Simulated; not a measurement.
Computed results, one entry a study.

```json
{"subject": "The 1T-ZrS2 bilayer (AA) between two gates", "lattice_ang": [[3.6411, 0.0, 0.0], [-1.8206, 3.1533, -0.0], [0.0, 0.0, 47.969]], "atoms": [["S", 0.6667, 0.3333, 0.4096], ["Zr", 1.0, 1.0, 0.4401], ["S", 0.3333, 0.6667, 0.4705], ["S", 0.6667, 0.3333, 0.5295], ["Zr", 0.0, 0.0, 0.5599], ["S", 0.3333, 0.6667, 0.5904]], "method": "plane-wave DFT, PBE-D3(BJ), built-in PAW (set soft_1); PAW set soft_1 (and 2 further levels or steps)", "program": "unnamed code", "settings_of_one_run": "cutoff 420 eV, 24×24×1 k-mesh, smearing width 0.02585 eV, 2 layers, stack 1T-ZrS2 bilayer (AA), gates two, opposite, displacement field 0, PAW set soft 1, distance from the layer to a gate 5 Å", "cost": "9 runs, 7.4 min in all on 4 threads of Arm Neoverse V2, shared host (the runs of this entry)", "notes": "The program’s warnings: xc potential rough in thin density. Spin-orbit coupling is left out.", "results": {"gap_with_uncharged_gates": "1.01 eV", "electrostatic_distance_between_the_gates": "9.12 Å", "geometric_distance_between_the_gates": "18.7 Å", "gap_at_3p62_v_nm": "0.759 eV"}}
```

[Logs are printed without paths, hosts, clocks, repeated set-up lines and the standing remarks that a program may print on its own settings, such as how far it seeks lower states.]

[Hosts, paths, dates, database ids (printed as entryN), source tags and the programs' standing remarks are cut or masked in the printed files.]

[Maps of the electrostatic potential energy from the program leave out the sawtooth potential of an applied field or a dipole correction, so their vacuum need not be flat; planar profiles and work functions include it.]
